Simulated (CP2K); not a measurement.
# Core excitations of acrylic acid

Where do the core excitations of acrylic acid lie (C K edge), and which settings decide that?

Main program and level: CP2K 2026.2; linear-response TDDFT with core-valence separation, all-electron GAPW.

## Step 1: The structure

Bond lengths: C1–C2 1.339 Å, C2–C3 1.469 Å, C3–O4 1.342 Å, C3–O5 1.215 Å, C1–H6 1.087 Å, C1–H7 1.085 Å, C2–H8 1.083 Å, O4–H9 0.980 Å. Angles: C1–C2–C3 120.6°, C1–C2–H8 121.8°, C3–C2–H8 117.6°, C2–C1–H6 121.6°, C2–C1–H7 120.8°, H6–C1–H7 117.6°, C2–C3–O4 110.0°, C2–C3–O5 127.6°, O4–C3–O5 122.4°, C3–O4–H9 103.6°.

## Step 2: Relaxing the start structure

The start structure is a rough guess, built from the bonding pattern.

File run.inp:

```
&GLOBAL
  PROJECT mol
  RUN_TYPE GEO_OPT
  PRINT_LEVEL LOW
  PREFERRED_DIAG_LIBRARY SCALAPACK
&END GLOBAL
&MOTION
  &GEO_OPT
    OPTIMIZER BFGS
    MAX_ITER 60
    MAX_FORCE 6.0E-4
    MAX_DR 6.0E-3
    RMS_DR 3.0E-3
  &END GEO_OPT
&END MOTION
&FORCE_EVAL
  &DFT
    BASIS_SET_FILE_NAME BASIS_MOLOPT_UZH
    POTENTIAL_FILE_NAME POTENTIAL_UZH
    CHARGE 0
    &MGRID
      CUTOFF 320
      REL_CUTOFF 40
    &END MGRID
    &SCF
      EPS_SCF 1.0E-6
      MAX_SCF 60
    &END SCF
    &XC
      &XC_FUNCTIONAL PBE
      &END XC_FUNCTIONAL
    &END XC
  &END DFT
  &SUBSYS
    &CELL
      ABC 13 13 13
      PERIODIC XYZ
    &END CELL
    &TOPOLOGY
      &CENTER_COORDINATES
      &END CENTER_COORDINATES
    &END TOPOLOGY
    &COORD
      C    -1.552600   -0.200000   -0.225100
      C    -0.446500    0.369000    0.269700
      C     0.882400   -0.150800   -0.079500
      O     1.834100    0.573100    0.530000
      O     1.144100   -1.090400   -0.804800
      H    -1.502300   -1.055500   -0.893700
      H    -2.535200    0.181600    0.031000
      H    -0.492300    1.221300    0.936100
      H     2.668400    0.151800    0.236300
    &END COORD
    &KIND C
      BASIS_SET TZV2P-MOLOPT-PBE-GTH-q4
      POTENTIAL GTH-PBE-q4
    &END KIND
    &KIND O
      BASIS_SET TZV2P-MOLOPT-PBE-GTH-q6
      POTENTIAL GTH-PBE-q6
    &END KIND
    &KIND H
      BASIS_SET TZV2P-MOLOPT-PBE-GTH-q1
      POTENTIAL GTH-PBE-q1
    &END KIND
  &END SUBSYS
&END FORCE_EVAL
```

Launch:

```
OMP_NUM_THREADS=2 cp2k.psmp -i run.inp -o run.out
```

Numbers of over 12 decimals in the logs are rounded to 6 here.

What it wrote:

```text
 [... set-up and first SCF ...]
    17 DIIS/Diag.  0.57E-06    1.0     0.00000037       -51.4807894205 -2.56E-12
  *** SCF run converged in    17 steps ***
  Electronic density on regular grids:        -27.9999999969        0.0000000031
  Core density on regular grids:               27.9999999985       -0.0000000015
  Total charge density on r-space grids:        0.0000000016
  Total charge density g-space grids:           0.0000000016
  Overlap energy of the core charge distribution:               2.37177e-06
[...]
Total charge density on r-space grids:        0.0000001150
  Total charge density g-space grids:           0.0000001150
  Overlap energy of the core charge distribution:               2.14613e-06
  Self energy of the core charge distribution:               -128.703698
  Core Hamiltonian energy:                                     38.091105
  Hartree energy:                                              52.721438
  Exchange-correlation energy:                                -13.591514
  Total energy:                                               -51.482666
 ENERGY| Total FORCE_EVAL ( QS ) energy [hartree]            -51.482666
```

It took 2.6 min on 2 threads of Arm Neoverse V2, shared host; peak memory 1.2 GiB; 4.3 min of CPU time.

The optimisation converged. Bond lengths (Å): C1–C2 1.338, C2–C3 1.483, C3–O4 1.380, C3–O5 1.223, C–H 1.089, O–H 0.980.

## Step 3: C K edge, PBEh(45%), aug-cc-pVDZ

One atom of each bonding pattern is excited: C1 (bonded to C and 2 H), C2 (bonded to 2 C and H) and C3 (bonded to C and 2 O).

File run.inp:

```
&GLOBAL
  PROJECT mol
  RUN_TYPE ENERGY
  PRINT_LEVEL LOW
  PREFERRED_DIAG_LIBRARY SCALAPACK
&END GLOBAL
&FORCE_EVAL
  &DFT
    BASIS_SET_FILE_NAME EMSL_BASIS_SETS
    POTENTIAL_FILE_NAME POTENTIAL
    AUTO_BASIS RI_XAS MEDIUM
    CHARGE 0
    &MGRID
      CUTOFF 300
      REL_CUTOFF 50
      NGRIDS 5
    &END MGRID
    &QS
      METHOD GAPW
    &END QS
    &POISSON
      PERIODIC NONE
      PSOLVER WAVELET
    &END POISSON
    &SCF
      SCF_GUESS ATOMIC
      EPS_SCF 1.0E-07
      MAX_SCF 60
    &END SCF
    &XC
      &XC_FUNCTIONAL
        &HYB_GGA_XC_PBEH
          _BETA 0.45
        &END HYB_GGA_XC_PBEH
      &END XC_FUNCTIONAL
      &HF
        FRACTION 0.45
        &MEMORY
          MAX_MEMORY 3600
        &END MEMORY
      &END HF
    &END XC
    &XAS_TDP
      &DONOR_STATES
        DEFINE_EXCITED BY_INDEX
        ATOM_LIST 1 2 3
        STATE_TYPES 1s 1s 1s
        N_SEARCH 5
        LOCALIZE
      &END DONOR_STATES
      TAMM_DANCOFF T
      N_EXCITED 30
      GRID C 150 200
      &KERNEL
        RI_REGION 3
        &XC_FUNCTIONAL
          &HYB_GGA_XC_PBEH
            _BETA 0.45
          &END HYB_GGA_XC_PBEH
        &END XC_FUNCTIONAL
        &EXACT_EXCHANGE
          FRACTION 0.45
        &END EXACT_EXCHANGE
      &END KERNEL
    &END XAS_TDP
    &LOCALIZE
    &END LOCALIZE
  &END DFT
  &SUBSYS
    &CELL
      ABC 14 14 14
      PERIODIC NONE
    &END CELL
    &TOPOLOGY
      &CENTER_COORDINATES
      &END CENTER_COORDINATES
    &END TOPOLOGY
    &COORD
      C    -1.568679   -0.209317   -0.238532
      C    -0.465844    0.359558    0.262311
      C     0.883619   -0.153822   -0.074509
      O     1.861190    0.595978    0.546803
      O     1.143836   -1.106103   -0.797281
      H    -1.493175   -1.067479   -0.907001
      H    -2.560062    0.169531    0.006970
      H    -0.510884    1.218955    0.930957
      H     2.710000    0.192698    0.270281
    &END COORD
    &KIND C
      BASIS_SET aug-cc-pVDZ
      POTENTIAL ALL
    &END KIND
    &KIND O
      BASIS_SET aug-cc-pVDZ
      POTENTIAL ALL
    &END KIND
    &KIND H
      BASIS_SET aug-cc-pVDZ
      POTENTIAL ALL
    &END KIND
  &END SUBSYS
&END FORCE_EVAL
```

What it wrote:

```text
[banner, memory and clock lines left out]
 [... set-up lines ...]
 [... banner ...]
 TOTAL NUMBERS AND MAXIMUM NUMBERS
  Total number of            - Atomic kinds:                                   3
                             - Atoms:                                          9
                             - Shell sets:                                    60
                             - Shells:                                        65
                             - Primitive Cartesian functions:                113
                             - Cartesian basis functions:                    161
                             - Spherical basis functions:                    151
  Maximum angular momentum of the orbital basis functions:                     2
 SCF PARAMETERS         Density guess:                                    ATOMIC
                        max_scf:                                              60
                        max_scf_history:                                       0
                        max_diis:                                              4
                        eps_scf:                                        1.00E-07
                        eps_scf_history:                                0.00E+00
                        eps_diis:                                       1.00E-01
                        eps_eigval:                                     1.00E-05
                        level_shift [a.u.]:                             0.000000
                        Mixing method:                           DIRECT_P_MIXING
                        No outer SCF
 Extrapolation method: initial_guess
 Number of electrons:                                                         38
 Number of occupied orbitals:                                                 19
 Number of molecular orbitals:                                                19
 Number of orbital functions:                                                151
 Number of independent orbital functions:                                    151
 SCF WAVEFUNCTION OPTIMIZATION
  Step     Update method      Time    Convergence         Total energy    Change
     1 P_Mix/Diag. 0.40E+00    7.6     0.62032093      -267.9552665351 -2.68E+02
     2 P_Mix/Diag. 0.40E+00    2.5     0.35184709      -267.3814718620  5.74E-01
     3 P_Mix/Diag. 0.40E+00    2.6     0.18808379      -267.1347738862  2.47E-01
     4 P_Mix/Diag. 0.40E+00    2.5     0.09959543      -267.0245146483  1.10E-01
     5 DIIS/Diag.  0.60E-02    2.4     0.08779957      -266.9724406019  5.21E-02
     6 DIIS/Diag.  0.66E-02    2.4     0.03792032      -266.9151554992  5.73E-02
     7 DIIS/Diag.  0.19E-01    2.5     0.05678062      -266.9142118052  9.44E-04
     8 DIIS/Diag.  0.84E-03    2.5     0.00443564      -266.9152879272 -1.08E-03
     9 DIIS/Diag.  0.39E-03    2.5     0.00122310      -266.9152906567 -2.73E-06
    10 DIIS/Diag.  0.53E-04    2.5     0.00004628      -266.9152910776 -4.21E-07
    11 DIIS/Diag.  0.23E-04    2.5     0.00004498      -266.9152910843 -6.75E-09
    12 DIIS/Diag.  0.27E-04    2.5     0.00001199      -266.9152910851 -7.34E-10
    13 DIIS/Diag.  0.13E-04    2.5     0.00000897      -266.9152910854 -3.38E-10
    14 DIIS/Diag.  0.63E-05    2.5     0.00000278      -266.9152910855 -1.13E-10
    15 DIIS/Diag.  0.46E-05    2.5     0.00000199      -266.9152910855 -9.78E-12
    16 DIIS/Diag.  0.63E-06    2.5     0.00000032      -266.9152910855 -6.14E-12
    17 DIIS/Diag.  0.38E-06    2.5     0.00000037      -266.9152910855 -1.14E-12
    18 DIIS/Diag.  0.48E-06    2.5     0.00000013      -266.9152910855  1.14E-13
    19 DIIS/Diag.  0.77E-07    2.5     0.00000004      -266.9152910855 -1.71E-13
  *** SCF run converged in    19 steps ***
  Electronic density on regular grids:        -28.7105712366        9.2894287634
  Core density on regular grids:               38.0000000000       -0.0000000000
  Hard and soft densities (Lebedev):         -184.7598052700     -175.4703759248
  Total Rho_soft + Rho1_hard - Rho1_soft      -38.0000005817
  Total charge density (r-space):              -0.0000005817
  Total Rho_soft + Rho0_soft (g-space):        -0.0000006524
  Overlap energy of the core charge distribution:               8.42303e-06
  Self energy of the core charge distribution:               -238.800376
  Core Hamiltonian energy:                                    -33.198936
  Hartree energy:                                              80.221950
  Exchange-correlation energy:                                 -8.285111
  Hartree-Fock Exchange energy:                               -15.006095
  GAPW| Exc from hard and soft atomic rho1:                   -11.291613
  GAPW| local Eh = 1 center integrals:                        -40.555118
  Total energy:                                              -266.915291
  !===========================================================================!
  !                              XAS TDP                                      !
  !    Starting TDDFPT driven X-rays absorption spectroscopy calculations     !
  !===========================================================================!
  # Create and initialize the XAS_TDP environment
 LOCALIZE| The spread relative to a set of orbitals is computed
 LOCALIZE| Orbitals to be localized: Those with index between          1 and        5
 LOCALIZE| Spread defined by the Berry phase operator
 LOCALIZE| Optimal unitary transformation generated by Jacobi algorithm
  XAS_TDP| Reference calculation: Restricted Closed-Shell Kohn-Sham
  XAS_TDP| Tamm-Dancoff Approximation (TDA): On
  XAS_TDP| Transition Dipole Representation: VELOCITY
  XAS_TDP| EPS_PGF_XAS: 1.0E-05 (= EPS_PGF_ORB)
  XAS_TDP| EPS_FILTER: 1.0E-10
  XAS_TDP| Radial Grid(s) Info: Kind,  na,  nr
                                   C, 150, 200
  XAS_TDP| RI Region's Radius:  3.00 Ang
  XAS_TDP| XC Kernel Functional(s) used for the kernel:
 [... set-up lines ...]
  XAS_TDP| Exact Exchange Kernel: Yes
  EXACT_EXCHANGE| Scale: 0.450
  EXACT_EXCHANGE| Potential : Coulomb
  EXACT_EXCHANGE| EPS_SCREENING: 1.0E-08
  XAS_TDP| Overlap matrix occupation:  1.00
  # Localizing core orbitals for better identification
    Spread Functional     sum_in -w_i ln(|z_in|^2)    sum_in w_i(1-|z_in|^2)
                          sum_in w_i(1-|z_in|^2)/n
    Initial Spread (Berry) :                 0.6910503220        0.6895910237
                                             0.1379182047
    Localization by iterative Jacobi rotation
    Localization  for spin   1 converged in      2 iterations
    Spread Functional     sum_in -w_i ln(|z_in|^2)    sum_in w_i(1-|z_in|^2)
                          sum_in w_i(1-|z_in|^2)/n
    Total Spread (Berry) :                   0.4022286419        0.4019018740
                                             0.0803803748
  # Diagonalize localized MOs wrt the KS matrix in the subspace of each excited
    atom for better donor state identification.
  # Assign the relevant subset of the    5  lowest energy MOs to excited atoms
                    Associated    Associated        Distance to   MO spread (Ang^2)
  Spin  MO index    atom index     atom kind    MO center (Ang)   -w_i ln(|z_ij|^2)
     1         3             3             C          1.027E-04           2.754E-02
     1         4             1             C          8.016E-06           2.757E-02
     1         5             2             C          1.875E-05           2.757E-02
  # Integrating the xc kernel on the atomic grids ...
      Excited atom, natoms in RI_REGION:
                 1                    7
                 2                    8
                 3                    8
  # Computing the RI 3-center Coulomb integrals ...
  # Computing the RI 3-center Exchange integrals for batch    1(/   2) of 2 atoms of kind: C
  # Start of calculations for donor state of type 1s for atom   2 of kind C
    The following localized MO(s) have been associated with the donor state(s)
    based on the overlap with the components of a minimal STO basis:
                                             Spin   MO index     overlap(sum)
                                                1          5          0.98811
    The next best overlap for spin 1 is 0.00000 for MO with index    1
    Mulliken population analysis retricted to the associated MO(s) yields:
                                                  Spin  MO index     charge
                                                     1         5      0.988
    Calculations done:
    First singlet XAS excitation energy (eV):                280.761624
  # Start of calculations for donor state of type 1s for atom   3 of kind C
    The following localized MO(s) have been associated with the donor state(s)
    based on the overlap with the components of a minimal STO basis:
                                             Spin   MO index     overlap(sum)
                                                1          3          0.99492
    The next best overlap for spin 1 is 0.00000 for MO with index    1
    Mulliken population analysis retricted to the associated MO(s) yields:
                                                  Spin  MO index     charge
                                                     1         3      0.995
    Calculations done:
    First singlet XAS excitation energy (eV):                283.250739
  # Computing the RI 3-center Exchange integrals for batch    2(/   2) of 1 atoms of kind: C
  # Start of calculations for donor state of type 1s for atom   1 of kind C
    The following localized MO(s) have been associated with the donor state(s)
    based on the overlap with the components of a minimal STO basis:
                                             Spin   MO index     overlap(sum)
                                                1          4          0.98907
    The next best overlap for spin 1 is 0.00000 for MO with index    1
    Mulliken population analysis retricted to the associated MO(s) yields:
                                                  Spin  MO index     charge
                                                     1         4      0.989
    Calculations done:
    First singlet XAS excitation energy (eV):                280.215108
  !===========================================================================!
  !     End of TDDFPT driven X-rays absorption spectroscopy calculations      !
  !===========================================================================!
 ENERGY| Total FORCE_EVAL ( QS ) energy [hartree]           -266.915291
```

Wall time 64 s (2 threads); peak memory 1.8 GiB.

151 basis functions. The leading line of an atom is its first one with 35 % of the strongest within 2.5 eV of its lowest line over the strength cut. The first lines with a strength over 0.0015, states within 0.01 eV together:

| atom | energy (eV) | states | strength, one atom |
| --- | --- | --- | --- |
| C1 (bonded to C and 2 H) | 280.21 | 1 | 0.0543 |
|  | 284.76 | 1 | 0.0086 |
|  | 285.44 | 1 | 0.0167 |
|  | 286.41 | 1 | 0.0072 |
|  | 286.52 | 1 | 0.0029 |
|  | 287.09 | 1 | 0.0043 |
|  | 287.21 | 1 | 0.0015 |
| C2 (bonded to 2 C and H) | 280.76 | 1 | 0.0362 |
|  | 284.75 | 1 | 0.0108 |
|  | 284.91 | 1 | 0.0213 |
|  | 285.51 | 1 | 0.0066 |
|  | 285.75 | 1 | 0.0019 |
|  | 286.47 | 1 | 0.0018 |
|  | 286.97 | 1 | 0.0071 |
| C3 (bonded to C and 2 O) | 283.25 | 1 | 0.0658 |
|  | 288.01 | 1 | 0.0181 |
|  | 288.15 | 1 | 0.0027 |
|  | 288.88 | 1 | 0.0020 |
|  | 289.75 | 1 | 0.0039 |
|  | 290.12 | 1 | 0.0222 |
|  | 290.86 | 1 | 0.0095 |

On this uncorrected scale the thresholds (GW2X ionisation energy less its shift, from the run below) lie at C1 286.8, C2 286.7 and C3 290.0 eV; lines above them are discretised continuum.

Broadened with Gaussians of full width 0.5 eV, alike atoms added (oscillator strength per eV; rows of zeros left out):

| E (eV) | sum | C1 | C2 | C3 |
| --- | --- | --- | --- | --- |
| 279.75 | 0.009 | 0.009 | 0.000 | 0.000 |
| 280.00 | 0.061 | 0.061 | 0.000 | 0.000 |
| 280.25 | 0.104 | 0.100 | 0.004 | 0.000 |
| 280.50 | 0.073 | 0.042 | 0.032 | 0.000 |
| 280.75 | 0.072 | 0.004 | 0.068 | 0.000 |
| 281.00 | 0.036 | 0.000 | 0.036 | 0.000 |
| 281.25 | 0.005 | 0.000 | 0.005 | 0.000 |
| 282.75 | 0.008 | 0.000 | 0.000 | 0.008 |
| 283.00 | 0.062 | 0.000 | 0.000 | 0.062 |
| 283.25 | 0.123 | 0.000 | 0.000 | 0.123 |
| 283.50 | 0.062 | 0.000 | 0.000 | 0.062 |
| 283.75 | 0.008 | 0.000 | 0.000 | 0.008 |
| 284.25 | 0.003 | 0.001 | 0.002 | 0.000 |
| 284.50 | 0.024 | 0.008 | 0.016 | 0.000 |
| 284.75 | 0.067 | 0.016 | 0.051 | 0.000 |
| 285.00 | 0.059 | 0.012 | 0.047 | 0.000 |
| 285.25 | 0.040 | 0.022 | 0.018 | 0.000 |
| 285.50 | 0.046 | 0.030 | 0.015 | 0.000 |
| 285.75 | 0.023 | 0.012 | 0.010 | 0.000 |
| 286.00 | 0.008 | 0.005 | 0.003 | 0.000 |
| 286.25 | 0.016 | 0.014 | 0.002 | 0.000 |
| 286.50 | 0.025 | 0.021 | 0.005 | 0.000 |
| 286.75 | 0.021 | 0.011 | 0.010 | 0.000 |
| 287.00 | 0.030 | 0.012 | 0.018 | 0.000 |
| 287.25 | 0.039 | 0.020 | 0.018 | 0.000 |
| 287.50 | 0.037 | 0.021 | 0.014 | 0.002 |
| 287.75 | 0.046 | 0.012 | 0.017 | 0.017 |
| 288.00 | 0.069 | 0.009 | 0.022 | 0.038 |
| 288.25 | 0.048 | 0.013 | 0.012 | 0.022 |
| 288.50 | 0.022 | 0.009 | 0.009 | 0.004 |
| 288.75 | 0.017 | 0.006 | 0.008 | 0.003 |
| 289.00 | 0.019 | 0.009 | 0.007 | 0.004 |
| 289.25 | 0.019 | 0.006 | 0.010 | 0.003 |
| 289.50 | 0.020 | 0.004 | 0.010 | 0.006 |
| 289.75 | 0.029 | 0.005 | 0.006 | 0.017 |
| 290.00 | 0.053 | 0.004 | 0.009 | 0.040 |
| 290.25 | 0.050 | 0.006 | 0.008 | 0.036 |
| 290.50 | 0.023 | 0.004 | 0.005 | 0.014 |
| 290.75 | 0.023 | 0.001 | 0.005 | 0.017 |
| 291.00 | 0.021 | 0.001 | 0.004 | 0.016 |
| 291.25 | 0.028 | 0.002 | 0.011 | 0.015 |
| 291.50 | 0.056 | 0.011 | 0.017 | 0.028 |
| 291.75 | 0.048 | 0.016 | 0.010 | 0.022 |
| 292.00 | 0.041 | 0.008 | 0.009 | 0.024 |
| 292.25 | 0.062 | 0.007 | 0.013 | 0.042 |
| 292.50 | 0.055 | 0.008 | 0.019 | 0.028 |

(Part 1 of 2 ends here.)

[Banner, clock and machine lines of the logs are left out without a mark of their own.]

[Logs are printed without paths, hosts, clocks, repeated set-up lines and the standing remarks that a program may print on its own settings, such as how far it seeks lower states.]

[Hosts, paths, dates, database ids (printed as entryN), source tags and the programs' standing remarks are cut or masked in the printed files.]
